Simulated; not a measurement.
# SiC/GaN/Mg: a contact from a semiconductor to a metal, part 4 of 6

Wanted: barrier heights, local density of states and T(E) for SiC/GaN/Mg. The semiconductor is SiC zinc blende(111), undoped, with its far face capped by hydrogen, and the metal is Mg hcp(0001), with GaN wurtzite(0001) between them (whole bilayers). After relaxation the nearest pair at the metal is Mg–Ga at 2.99 Å, at a slant. The common net has a side of 3.097 Å, which strains the semiconductor by +0.0 %, the layer between by -3.8 % and the metal by -2.9 %, against typed lattice constants near PBE's. The first steps treat the bulk crystals alone.

PBE DFT, plane waves, PAW files (the session's first sound run).

So far, transmission at the Fermi level (a spin, zone mean): step 5 (T(E) from the semiconductor into the metal, atomic planes …) 0.0117. Also channels of the lower lead: step 5 0.0278.

## Step 6: The contact's transmission, atomic planes in the barrier 8, gap between the electrodes 13.03 Å

Level of this step: PBE DFT, plane waves, PAW files; ballistic transmission by layer matching between semi-infinite leads.

System of this step: SiC/GaN/Mg. The cell holds 35 atoms: 7 C, 7 Si, 4 N, 4 Ga, 12 Mg and 1 H. Cell: a = 3.097 Å, b = 3.097 Å, c = 72.628 Å, α = 90.0°, β = 90.0°, γ = 120.0°. Regions: left electrode, 14 atoms (7 C and 7 Si); barrier, 8 atoms (4 N and 4 Ga); right electrode, 12 atoms (12 Mg). Vacuum lies along c.

A thicker layer between them.

File input.yaml:

```yaml
crystal:
  lattice:
    - [3.097, 0.0, 0.0]
    - [-1.5485, 2.6820806755, 0.0]
    - [0.0, 0.0, 72.6283940858]
  atoms:
    - { symbol: C, position: [0.66666667, 0.33333333, 0.1115266295] }
    - { symbol: Si, position: [0.0, 0.0, 0.1202299658] }
    - { symbol: C, position: [0.0, 0.0, 0.1463432114] }
    - { symbol: Si, position: [0.33333333, 0.66666667, 0.1550465477] }
    - { symbol: C, position: [0.33333333, 0.66666667, 0.1811597933] }
    - { symbol: Si, position: [0.66666667, 0.33333333, 0.1898631296] }
    - { symbol: C, position: [0.66666667, 0.33333333, 0.2159763752] }
    - { symbol: Si, position: [0.0, 0.0, 0.2246797115] }
    - { symbol: C, position: [0.0, 0.0, 0.2507929571] }
    - { symbol: Si, position: [0.33333333, 0.66666667, 0.2594962934] }
    - { symbol: C, position: [0.33333333, 0.66666667, 0.285609539] }
    - { symbol: Si, position: [0.66666667, 0.33333333, 0.2943128753] }
    - { symbol: C, position: [0.66666667, 0.33333333, 0.3206626299] }
    - { symbol: Si, position: [0.0, 0.0, 0.3287191636] }
    - { symbol: "N", position: [0.0, 0.0, 0.3534714585] }
    - { symbol: Ga, position: [0.33333333, 0.66666667, 0.3639874263] }
    - { symbol: "N", position: [0.33333333, 0.66666667, 0.3903542253] }
    - { symbol: Ga, position: [0.0, 0.0, 0.4007847946] }
    - { symbol: "N", position: [0.0, 0.0, 0.4272100097] }
    - { symbol: Ga, position: [0.33333333, 0.66666667, 0.4376145642] }
    - { symbol: "N", position: [0.33333333, 0.66666667, 0.4641000208] }
    - { symbol: Ga, position: [0.0, 0.0, 0.4751691707] }
    - { symbol: Mg, position: [0.33333333, 0.66666667, 0.5081565313] }
    - { symbol: Mg, position: [0.0, 0.0, 0.5440775294] }
    - { symbol: Mg, position: [0.33333333, 0.66666667, 0.5798594163] }
    - { symbol: Mg, position: [0.0, 0.0, 0.6158326992] }
    - { symbol: Mg, position: [0.33333333, 0.66666667, 0.651805982] }
    - { symbol: Mg, position: [0.0, 0.0, 0.6877792649] }
    - { symbol: Mg, position: [0.33333333, 0.66666667, 0.7237525478] }
    - { symbol: Mg, position: [0.0, 0.0, 0.7597258307] }
    - { symbol: Mg, position: [0.33333333, 0.66666667, 0.7956991135] }
    - { symbol: Mg, position: [0.0, 0.0, 0.8316723964] }
    - { symbol: Mg, position: [0.33333333, 0.66666667, 0.8676456793] }
    - { symbol: Mg, position: [0.0, 0.0, 0.9036189621] }
    - { symbol: H, position: [0.66666667, 0.33333333, 0.0963810379] }
kpoints:
  mp_grid: { grid: [12, 12, 1] }
scf:
  occupations: { method: fermi_dirac, width: 0.1 }
  max_iter: 150
hamiltonian:
  xc: pbe
efield:
  axis: 3
  dipole_correction: true
output:
  transmission:
    kmesh: [18, 18]
    e_range: [-2.5, 2.5]
    de: 0.05
    leads: [[5, 7], [28, 30]]
  dos: { projected: true, e_range: [-6, 5], de: 0.05 }
  write_potential: true
  write_density: true
  volumetric_format: npy
```

The run is started by

```sh
dft run input.yaml --threads 4 --pin off --max-ram 16384MiB --backend cpu --events-out ev --progress --plain --runs-dir out
```

Numbers of over 12 decimals in the logs are rounded to 6 here.

Log:

```text
[...]
Crystal: 35 atoms, lattice volume = 603.281 Å³
Basis set: ecut = 420 eV, 11739 PW (Γ)
Bands: 160, of which v1, the nominal top of the filled ones, is band 125 counted from 1 (124 counted from 0)
Symmetry: 6 space group operations
[...]
k-points: 19 of 144 (time reversal used)
[...]
SCF iter   1: F=—  HF=-45982.790922 eV  |F-HF|=—  |Δ(HF+E_count)|=         —  Δρ=3.67e-3  dr2=1.90e1  ethr=1.77e-3  p=-0.008 e·Å  D=-2.27e-3 V/Å  ΔV_dip=0.16 eV  dr2_dipole=1.90e1  V_vac-E_F(+/−)=3.58/3.53 eV  ⟨swp⟩=9.8  Hψ=15784  notcnv=0  defer=258
[...]
SCF iter  16: F=-45982.429077 eV  HF=-45982.429077 eV  |F-HF|=5.05e-8  |Δ(HF+E_count)|=   1.53e-8  Δρ=1.16e-6  dr2=4.29e-8  ethr=4.02e-11  p=-0.044 e·Å  D=-1.32e-2 V/Å  ΔV_dip=0.96 eV  dr2_dipole=1.27e-8  V_vac-E_F(+/−)=3.60/2.74 eV  ⟨swp⟩=17.1  Hψ=12064  notcnv=0
[...]
SCF 1 converged in 16 iterations: F = -45982.429077 eV  dr2 = 4.29e-8
[...]
transmission: 231 of 2294 steps passed
transmission: 461 of 2294 steps passed
[...]
transmission: 2294 of 2294 steps passed
[...]
SCF converged after 16 iterations
Free energy (F): -45982.429077 eV
[...]
Internal energy: -45982.217374 eV  (E = F + TS)
E sigma→0 (E₀):  -45982.323225 eV
Entropy (-TS):   -0.211703 eV (-6.049 meV/atom)
Fermi energy:    6.613083 eV
Dipole field:    D = -0.013290 V/Å  (p = -0.044309 e·Å, saw-weighted, corrected)
Work function:   Φ+ = 3.6024 eV (in doubt: plateau slope 6.1e-1 eV/Å)   Φ− = 2.7350 eV
[...]
--- Band table (eV; the first three rows and the last of 19) ---
  k-point 0: bands = [... 121 lower, 5.0082, 5.0082, 5.1804, 5.1804, 5.7159, 6.4754, 6.9982, 7.4796, ... 31 higher]
  k-point 1: bands = [... 121 lower, 4.8269, 4.9188, 4.9762, 5.1019, 5.8791, 6.6699, 7.2785, 7.6397, ... 31 higher]
  k-point 2: bands = [... 121 lower, 4.6815, 4.7843, 4.8722, 5.3483, 6.2812, 7.0971, 7.8425, 8.0330, ... 31 higher]
  k-point 18: bands = [... 121 lower, 6.4886, 6.5216, 6.6270, 6.6696, 6.7912, 6.8204, 6.8438, 7.1191, ... 31 higher]
--- Transmission ---
  basis      : 73 plane waves across, 62 finite elements along
  points     : 37, standing for a mesh of 18 x 18
[...]
channels       : 2.777778e-2 a spin
[...]
slowest decay  : 0.0589 /Å at (0.4444, 0.0556)
[...]
channels       : 8.734568e-1 a spin
[...]
slowest decay  : 0.0156 /Å at (0.1667, 0.1667)
  junction   : crystal 0 to crystal 1, 16.95 to 49.34 Å
    transmission   : 4.035922e-4 a spin
[...]
```

The job ended after 3.4 min (4 threads of Arm Neoverse V2, shared host; peak memory 3.3 GiB; 13 min of CPU time).

This step gave:

```yaml
free_energy: -45982.4291 eV
fermi_energy: 6.613 eV
transmission_at_the_fermi_level_a_spin_zone_mean: 4.04e-4
potential_step_in_the_lower_lead: 140.2 meV
```

One spin. The transmission, zone mean by energy, zero at the Fermi level:

| energy (eV) | transmission, zone mean |
| --- | --- |
| -2.50 | 0.00714 |
| -2.35 | 0.00258 |
| -2.25 | 0.00966 |
| -2.10 | 0.00158 |
| -1.95 | 0.00341 |
| -1.80 | 1.8e-4 |
| -1.70 | 2.6e-5 |
| -1.55 | 1.8e-6 |
| -1.40 | 0 |
| -1.30 | 0 |
| -1.15 | 0 |
| -1.00 | 0 |
| -0.90 | 0 |
| -0.75 | 0 |
| -0.60 | 0 |
| -0.45 | 0 |
| -0.35 | 0 |
| -0.20 | 0 |
| -0.05 | 2.5e-4 |
| 0.00 | 4.0e-4 |
| 0.05 | 4.9e-4 |
| 0.20 | 7.7e-4 |
| 0.35 | 0.00148 |
| 0.45 | 0.00155 |
| 0.60 | 0.00205 |
| 0.75 | 0.00302 |
| 0.90 | 0.00359 |
| 1.00 | 0.00505 |
| 1.15 | 0.00749 |
| 1.30 | 0.0123 |
| 1.40 | 0.0167 |
| 1.55 | 0.0235 |
| 1.70 | 0.0337 |
| 1.80 | 0.0485 |
| 1.95 | 0.0764 |
| 2.10 | 0.146 |
| 2.25 | 0.177 |
| 2.35 | 0.166 |
| 2.50 | 0.287 |

One spin. Open channels, zone mean against energy, zero at the Fermi level:

| energy (eV) | lower lead | upper lead |
| --- | --- | --- |
| -2.400 | 0.769 | 0.836 |
| -2.200 | 0.583 | 0.873 |
| -2.000 | 0.435 | 0.929 |
| -1.800 | 0.287 | 0.944 |
| -1.600 | 0.0648 | 0.907 |
| -1.400 | 0 | 0.948 |
| -1.200 | 0 | 1.00 |
| -1.000 | 0 | 1.02 |
| -0.800 | 0 | 0.910 |
| -0.600 | 0 | 0.836 |
| -0.400 | 0 | 0.806 |
| -0.200 | 0 | 0.892 |
| 0.000 | 0.0278 | 0.873 |
| 0.200 | 0.0648 | 0.929 |
| 0.400 | 0.120 | 0.954 |
| 0.600 | 0.176 | 1.01 |
| 0.800 | 0.213 | 1.27 |
| 1.000 | 0.306 | 1.27 |
| 1.200 | 0.343 | 1.25 |
| 1.400 | 0.361 | 1.32 |
| 1.600 | 0.509 | 1.32 |
| 1.800 | 0.565 | 1.19 |
| 2.000 | 0.602 | 1.28 |
| 2.200 | 0.639 | 1.34 |
| 2.400 | 0.843 | 1.47 |

Transmission over k1 and k2. At 0.0000 eV from the Fermi level.

Values in units of 1e-2, 12 rows by 16 columns, each cell a mean:
```
0.1 0.8 0.0 0.0 0.0 0.0 0.0 0.0 1.0 0.0 0.0 0.0 0.0 0.0 0.0 0.0
0.0 0.0 0.0 0.0 0.0 0.0 0.0 0.0 0.0 0.0 0.0 0.0 0.0 0.0 0.0 0.0
0.0 0.0 0.0 0.0 0.0 0.0 0.0 0.0 0.0 0.0 0.0 0.0 0.0 0.0 0.0 0.0
0.0 0.0 0.0 0.0 0.0 0.0 0.0 0.0 0.0 0.0 0.0 0.0 0.0 0.0 0.0 0.0
0.0 0.0 0.0 0.0 0.0 0.0 0.0 0.0 0.0 0.0 0.0 0.0 0.0 0.0 0.0 0.0
0.8 0.8 0.0 0.0 0.0 0.0 0.0 0.0 0.0 0.0 0.0 0.0 0.0 0.0 0.0 1.0
0.0 0.0 0.0 0.0 0.0 0.0 0.0 0.0 0.0 0.0 0.0 0.0 0.0 0.0 0.0 0.0
0.0 0.0 0.0 0.0 0.0 0.0 0.0 0.0 0.0 0.0 0.0 0.0 0.0 0.0 0.0 0.0
0.0 0.0 0.0 0.0 0.0 0.0 0.0 0.0 0.0 0.0 0.0 0.0 0.0 0.0 0.0 0.0
0.0 0.0 0.0 0.0 0.0 0.0 0.0 0.0 0.0 0.0 0.0 0.0 0.0 0.0 0.0 0.0
0.0 0.0 0.0 0.0 0.0 0.0 0.0 0.0 0.5 0.0 0.0 0.0 0.0 0.0 0.0 0.5
0.7 0.0 0.0 0.0 0.0 0.0 0.0 0.0 1.2 0.0 0.0 0.0 0.0 0.0 0.0 0.5
```
Columns: k1 (b1) from -0.5 to 0.444; rows upwards: k2 (b2) from -0.5 to 0.444.

Projected DOS an atom over height of the atomic layer and energy from the Fermi level. Layers: H C Si C Si C Si C Si C Si C Si C Si N Ga N Ga N Ga N Ga Mg Mg Mg Mg Mg Mg Mg Mg Mg Mg Mg Mg; projections on atoms miss part of the total, and the computed bands can run out at the top of the range; a column is the mean of 3 neighbouring layers, the last of those left over.

Values in states/eV, 22 rows by 12 columns, each cell a mean:
```
0.26 0.24 0.25 0.22 0.31 0.39 0.33 0.20 0.03 0.02 0.02 0.03
0.25 0.26 0.33 0.27 0.31 0.31 0.31 0.17 0.04 0.04 0.04 0.06
0.27 0.29 0.32 0.29 0.39 0.27 0.38 0.20 0.05 0.06 0.05 0.05
0.22 0.29 0.39 0.28 0.30 0.22 0.28 0.16 0.06 0.06 0.06 0.06
0.17 0.14 0.18 0.21 0.31 0.40 0.34 0.18 0.07 0.08 0.08 0.07
0.13 0.15 0.16 0.15 0.25 0.39 0.26 0.17 0.08 0.08 0.09 0.09
0.04 0.11 0.12 0.13 0.18 0.25 0.11 0.15 0.09 0.08 0.08 0.10
0.02 0.07 0.08 0.10 0.16 0.16 0.06 0.15 0.09 0.09 0.10 0.12
0.01 0.04 0.06 0.06 0.10 0.07 0.03 0.17 0.13 0.15 0.14 0.15
0.00 0.01 0.02 0.04 0.08 0.03 0.02 0.18 0.17 0.14 0.14 0.12
0.00 0.00 0.00 0.01 0.02 0.01 0.01 0.14 0.15 0.13 0.12 0.11
0.00 0.00 0.00 0.00 0.00 0.00 0.01 0.14 0.12 0.13 0.14 0.18
0.03 0.02 0.00 0.00 0.00 0.00 0.02 0.18 0.17 0.20 0.19 0.24
0.13 0.15 0.09 0.06 0.00 0.00 0.05 0.36 0.25 0.26 0.26 0.28
0.21 0.38 0.26 0.27 0.03 0.02 0.13 0.43 0.28 0.27 0.28 0.29
0.29 0.56 0.37 0.45 0.12 0.12 0.29 0.53 0.27 0.27 0.27 0.29
0.34 0.67 0.43 0.63 0.28 0.31 0.35 0.46 0.27 0.28 0.27 0.28
0.33 0.62 0.46 0.64 0.41 0.50 0.50 0.42 0.25 0.26 0.25 0.27
0.32 0.60 0.47 0.56 0.42 0.69 0.67 0.49 0.27 0.27 0.28 0.23
0.32 0.62 0.49 0.61 0.51 0.76 0.46 0.35 0.21 0.22 0.21 0.22
0.34 0.46 0.35 0.53 0.44 0.71 0.36 0.29 0.21 0.20 0.22 0.16
0.35 0.31 0.31 0.39 0.38 0.57 0.32 0.22 0.16 0.15 0.14 0.16
```
Columns: height of the atomic layer (Å) from 7.94 to 64.3 (not evenly spaced); rows upwards: energy from the Fermi level (eV) from -6 to 5.

The semiconductor's channels close between -1.55 and -0.15 eV. In the worse lead the potential repeats within 140 meV, which the program flags as too much for a lead, so a field runs through the lead, as a polar stacking gives, or the lead is short. At one or more of this run's solves the program warned of density in the dipole ramp over its bound, where dipole, forces and levels can be off.

## Step 7: T(E) from the semiconductor into the metal, atomic planes in the barrier 12, gap between the electrodes 18.39 Å

System of this step: SiC/GaN/Mg. The cell holds 39 atoms: 7 C, 7 Si, 6 N, 6 Ga, 12 Mg and 1 H. Its edges and angles: a = 3.097 Å, b = 3.097 Å, c = 77.984 Å, α = 90.0°, β = 90.0°, γ = 120.0°. Regions: left electrode, 14 atoms (7 C and 7 Si); barrier, 12 atoms (6 N and 6 Ga); right electrode, 12 atoms (12 Mg). Vacuum lies along c.

A thicker layer between them.

File input.yaml:

```yaml
crystal:
  lattice:
    - [3.097, 0.0, 0.0]
    - [-1.5485, 2.6820806755, 0.0]
    - [0.0, 0.0, 77.984432787]
  atoms:
    - { symbol: C, position: [0.66666667, 0.33333333, 0.1038668836] }
    - { symbol: Si, position: [0.0, 0.0, 0.1119724671] }
    - { symbol: C, position: [0.0, 0.0, 0.1362922323] }
    - { symbol: Si, position: [0.33333333, 0.66666667, 0.1443978159] }
    - { symbol: C, position: [0.33333333, 0.66666667, 0.1687175811] }
    - { symbol: Si, position: [0.66666667, 0.33333333, 0.1768231646] }
    - { symbol: C, position: [0.66666667, 0.33333333, 0.2011429298] }
    - { symbol: Si, position: [0.0, 0.0, 0.2092485134] }
    - { symbol: C, position: [0.0, 0.0, 0.2335682786] }
    - { symbol: Si, position: [0.33333333, 0.66666667, 0.2416738621] }
    - { symbol: C, position: [0.33333333, 0.66666667, 0.2659936274] }
    - { symbol: Si, position: [0.66666667, 0.33333333, 0.2740992109] }
    - { symbol: C, position: [0.66666667, 0.33333333, 0.2986392414] }
    - { symbol: Si, position: [0.0, 0.0, 0.3061424454] }
    - { symbol: "N", position: [0.0, 0.0, 0.3291947311] }
    - { symbol: Ga, position: [0.33333333, 0.66666667, 0.3389884531] }
    - { symbol: "N", position: [0.33333333, 0.66666667, 0.3635443574] }
    - { symbol: Ga, position: [0.0, 0.0, 0.3732585462] }
    - { symbol: "N", position: [0.0, 0.0, 0.3978688545] }
    - { symbol: Ga, position: [0.33333333, 0.66666667, 0.4075588151] }
    - { symbol: "N", position: [0.33333333, 0.66666667, 0.4322252276] }
    - { symbol: Ga, position: [0.0, 0.0, 0.4419394163] }
    - { symbol: "N", position: [0.0, 0.0, 0.4665497247] }
    - { symbol: Ga, position: [0.33333333, 0.66666667, 0.4762396853] }
    - { symbol: "N", position: [0.33333333, 0.66666667, 0.5009060977] }
    - { symbol: Ga, position: [0.0, 0.0, 0.5112150088] }
    - { symbol: Mg, position: [0.33333333, 0.66666667, 0.5419367687] }
    - { symbol: Mg, position: [0.0, 0.0, 0.5753906814] }
    - { symbol: Mg, position: [0.33333333, 0.66666667, 0.6087150372] }
    - { symbol: Mg, position: [0.0, 0.0, 0.6422176437] }
    - { symbol: Mg, position: [0.33333333, 0.66666667, 0.6757202502] }
    - { symbol: Mg, position: [0.0, 0.0, 0.7092228567] }
    - { symbol: Mg, position: [0.33333333, 0.66666667, 0.7427254632] }
    - { symbol: Mg, position: [0.0, 0.0, 0.7762280697] }
    - { symbol: Mg, position: [0.33333333, 0.66666667, 0.8097306762] }
    - { symbol: Mg, position: [0.0, 0.0, 0.8432332827] }
    - { symbol: Mg, position: [0.33333333, 0.66666667, 0.8767358892] }
    - { symbol: Mg, position: [0.0, 0.0, 0.9102384957] }
    - { symbol: H, position: [0.66666667, 0.33333333, 0.0897615043] }
kpoints:
  mp_grid: { grid: [12, 12, 1] }
scf:
  occupations: { method: fermi_dirac, width: 0.1 }
  max_iter: 150
hamiltonian:
  xc: pbe
efield:
  axis: 3
  dipole_correction: true
output:
  transmission:
    kmesh: [18, 18]
    e_range: [-2.5, 2.5]
    de: 0.05
    leads: [[5, 7], [32, 34]]
  dos: { projected: true, e_range: [-6, 5], de: 0.05 }
  write_potential: true
  write_density: true
  volumetric_format: npy
```

Log:

```text
[...]
Crystal: 39 atoms, lattice volume = 647.770 Å³
Basis set: ecut = 420 eV, 12609 PW (Γ)
Bands: 182, of which v1, the nominal top of the filled ones, is band 143 counted from 1 (142 counted from 0)
Symmetry: 6 space group operations
[...]
k-points: 19 of 144 (time reversal used)
[...]
points     : 37, standing for a mesh of 18 x 18
[...]
channels       : 2.777778e-2 a spin
[...]
slowest decay  : 0.0602 /Å at (0.4444, 0.0556)
[...]
channels       : 8.734568e-1 a spin
[...]
slowest decay  : 0.0156 /Å at (0.1667, 0.1667)
  junction   : crystal 0 to crystal 1, 16.95 to 54.70 Å
    transmission   : 1.431672e-5 a spin
[...]
[key lines of the parts left out:]
SCF converged after 15 iterations
Free energy (F): -54318.034162 eV
Fermi energy:    7.008308 eV
Dipole field:    D = -0.011795 V/Å  (p = -0.042225 e·Å, saw-weighted, corrected)
Work function:   Φ+ = 3.5467 eV (in doubt: plateau slope 8.1e-1 eV/Å)   Φ− = 2.7497 eV (in doubt: plateau slope 2.0e-2 eV/Å)
```

Elapsed: 4.3 min, on 4 threads; peak memory 4 GiB; 17 min of CPU time.

The semiconductor's channels close between -1.55 and -0.15 eV. In the worse lead the potential repeats within 140 meV, which the program flags as too much for a lead, so a field runs through the lead, as a polar stacking gives, or the lead is short. At one or more of this run's solves the program warned of density in the dipole ramp over its bound, where dipole, forces and levels can be off.

## Step 8: Comparing the runs

Times are for 4 threads of Arm Neoverse V2, shared host. The runs compared:

| no. | gap between the electrodes (Å) | potential step in the lower lead (meV) | time | memory (GiB) |
| --- | --- | --- | --- | --- |
| 1 | 7.68 | 125.2 | 2.9 min | 2.8 |
| 2 | 13.03 | 140.2 | 3.4 min | 3.3 |
| 3 | 18.39 | 140.2 | 4.3 min | 4.0 |

The runs together. Transmission, zone mean against energy, zero at the Fermi level:

| energy (eV) | 7.68 | 13.03 | 18.39 |
| --- | --- | --- | --- |
| -2.50 | 0.0517 | 0.00714 | 0.00187 |
| -2.35 | 0.0367 | 0.00258 | 5.9e-4 |
| -2.25 | 0.0295 | 0.00966 | 0.00105 |
| -2.10 | 0.0329 | 0.00158 | 8.6e-5 |
| -1.95 | 0.0156 | 0.00341 | 2.0e-4 |
| -1.80 | 0.00645 | 1.8e-4 | 5.5e-6 |
| -1.70 | 0.00126 | 2.6e-5 | 8.0e-7 |
| -1.55 | 1.7e-5 | 1.8e-6 | 5.0e-7 |
| -1.40 | 0 | 0 | 0 |
| -1.30 | 0 | 0 | 0 |
| -1.15 | 0 | 0 | 0 |
| -1.00 | 0 | 0 | 0 |
| -0.90 | 0 | 0 | 0 |
| -0.75 | 0 | 0 | 0 |
| -0.60 | 0 | 0 | 0 |
| -0.45 | 0 | 0 | 0 |
| -0.35 | 0 | 0 | 0 |
| -0.20 | 0 | 0 | 0 |
| -0.05 | 0.00346 | 2.5e-4 | 6.7e-6 |
| 0.00 | 0.0117 | 4.0e-4 | 1.4e-5 |
| 0.05 | 0.0101 | 4.9e-4 | 1.7e-5 |
| 0.20 | 0.0198 | 7.7e-4 | 3.7e-5 |
| 0.35 | 0.0313 | 0.00148 | 6.9e-5 |
| 0.45 | 0.0342 | 0.00155 | 8.4e-5 |
| 0.60 | 0.0439 | 0.00205 | 1.3e-4 |
| 0.75 | 0.0398 | 0.00302 | 2.2e-4 |
| 0.90 | 0.0397 | 0.00359 | 3.3e-4 |
| 1.00 | 0.0616 | 0.00505 | 4.8e-4 |
| 1.15 | 0.0584 | 0.00749 | 8.6e-4 |
| 1.30 | 0.0816 | 0.0123 | 0.00167 |
| 1.40 | 0.0877 | 0.0167 | 0.00282 |
| 1.55 | 0.0996 | 0.0235 | 0.00676 |
| 1.70 | 0.122 | 0.0337 | 0.0222 |
| 1.80 | 0.142 | 0.0485 | 0.0489 |
| 1.95 | 0.162 | 0.0764 | 0.0451 |
| 2.10 | 0.176 | 0.146 | 0.0630 |
| 2.25 | 0.154 | 0.177 | 0.0601 |
| 2.35 | 0.205 | 0.166 | 0.0780 |
| 2.50 | 0.226 | 0.287 | 0.0936 |

(Continued in part 5 of 6.)

[Logs are printed without paths, hosts, clocks, repeated set-up lines and the standing remarks that a program may print on its own settings, such as how far it seeks lower states.]

[Hosts, paths, dates, database ids (printed as entryN), source tags and the programs' standing remarks are cut or masked in the printed files.]
